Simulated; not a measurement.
# Calculated records

```
The In2Se2 bilayer (AB) between two gates
1.0
     4.03114    0.00000    0.00000
    -2.01557    3.49107    0.00000
     0.00000    0.00000   57.10858
Se In
4 4
Direct
  0.33333 0.66667 0.37998
  0.33333 0.66667 0.47408
  0.66667 0.33333 0.52589
  0.66667 0.33333 0.62002
  0.00000 0.00000 0.40261
  0.00000 0.00000 0.45155
  0.33333 0.66667 0.54845
  0.33333 0.66667 0.59739
# method: plane-wave DFT, PBE-D3(BJ), built-in PAW (and 1 further level or step)
# program: unnamed code
# settings of one run: cutoff 420 eV, 24×24×1 k-mesh, Fermi-Dirac occupations, smearing width 0.02585 eV, 2 layers, stack In2Se2 bilayer (AB), gates two, opposite, displacement field 0, PAW set soft 2, distance from the layer to a gate 5 Å
# cost: 9 runs, 48 min in all on 4 threads of Arm Neoverse V1, shared host (the runs of this entry)
# notes: The program’s warnings: xc potential rough in thin density. Spin-orbit coupling is left out, which matters for the bands of elements this heavy.
# gap with uncharged gates: 1.04 eV
# electrostatic distance between the gates: 9.12 Å
# geometric distance between the gates: 23.7 Å
# gap at 3.62 V/nm: 0.964 eV
```

[Logs are printed without paths, hosts, clocks, repeated set-up lines and the standing remarks that a program may print on its own settings, such as how far it seeks lower states.]

[Hosts, paths, dates, database ids (printed as entryN), source tags and the programs' standing remarks are cut or masked in the printed files.]

[Maps of the electrostatic potential energy from the program leave out the sawtooth potential of an applied field or a dipole correction, so their vacuum need not be flat; planar profiles and work functions include it.]
